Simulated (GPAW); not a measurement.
Records of electronic-structure calculations.

**1T-NbSSe monolayer: work function by functional and basis**

The cell holds 3 atoms: 1 Se, 1 Nb and 1 S. Its edges and angles: a = 3.431 Å, b = 3.431 Å, c = 19.203 Å, α = 90.0°, β = 90.0°, γ = 120.0°. Vacuum lies along c.

- method: GPAW, PAW setups; slab in vacuum (and 2 further levels or steps)
- program: GPAW 26.7.0
- settings of one run: mode pw, cutoff 400 eV, PBE, k mesh (9, 9), fermi-dirac smearing, smearing width 0.05 eV, nbands 160, dipole on, probe 5.8 Å, vac 8 Å
- cost: 10 runs, 8.1 min in all on 1 thread of Arm Neoverse V1, shared host (the runs of this entry)
- notes: The relaxation of atoms and cell ran in a fully periodic cell without the dipole layer, so the atoms of this polar layer felt a small spurious field. The cell holds an odd number of electrons, so without spin polarisation it must come out metallic and without a moment, whatever its true state. The layer’s cell and atoms come from the relaxation; spin-orbit coupling and temperature are left out.
- work function, upper and lower face: 5.344 and 4.949 eV
- dipole along the normal: -0.0222 e Å

With plane waves and PBE the work function is 5.34 eV on the upper face and 4.95 eV on the lower. The two faces differ by 0.40 eV, the step that the slab's dipole makes (e p/(ε0 A) gives 0.39 eV), so the dipole layer is needed.

[Hosts, paths, dates, database ids (printed as entryN), source tags and the programs' standing remarks are cut or masked in the printed files.]
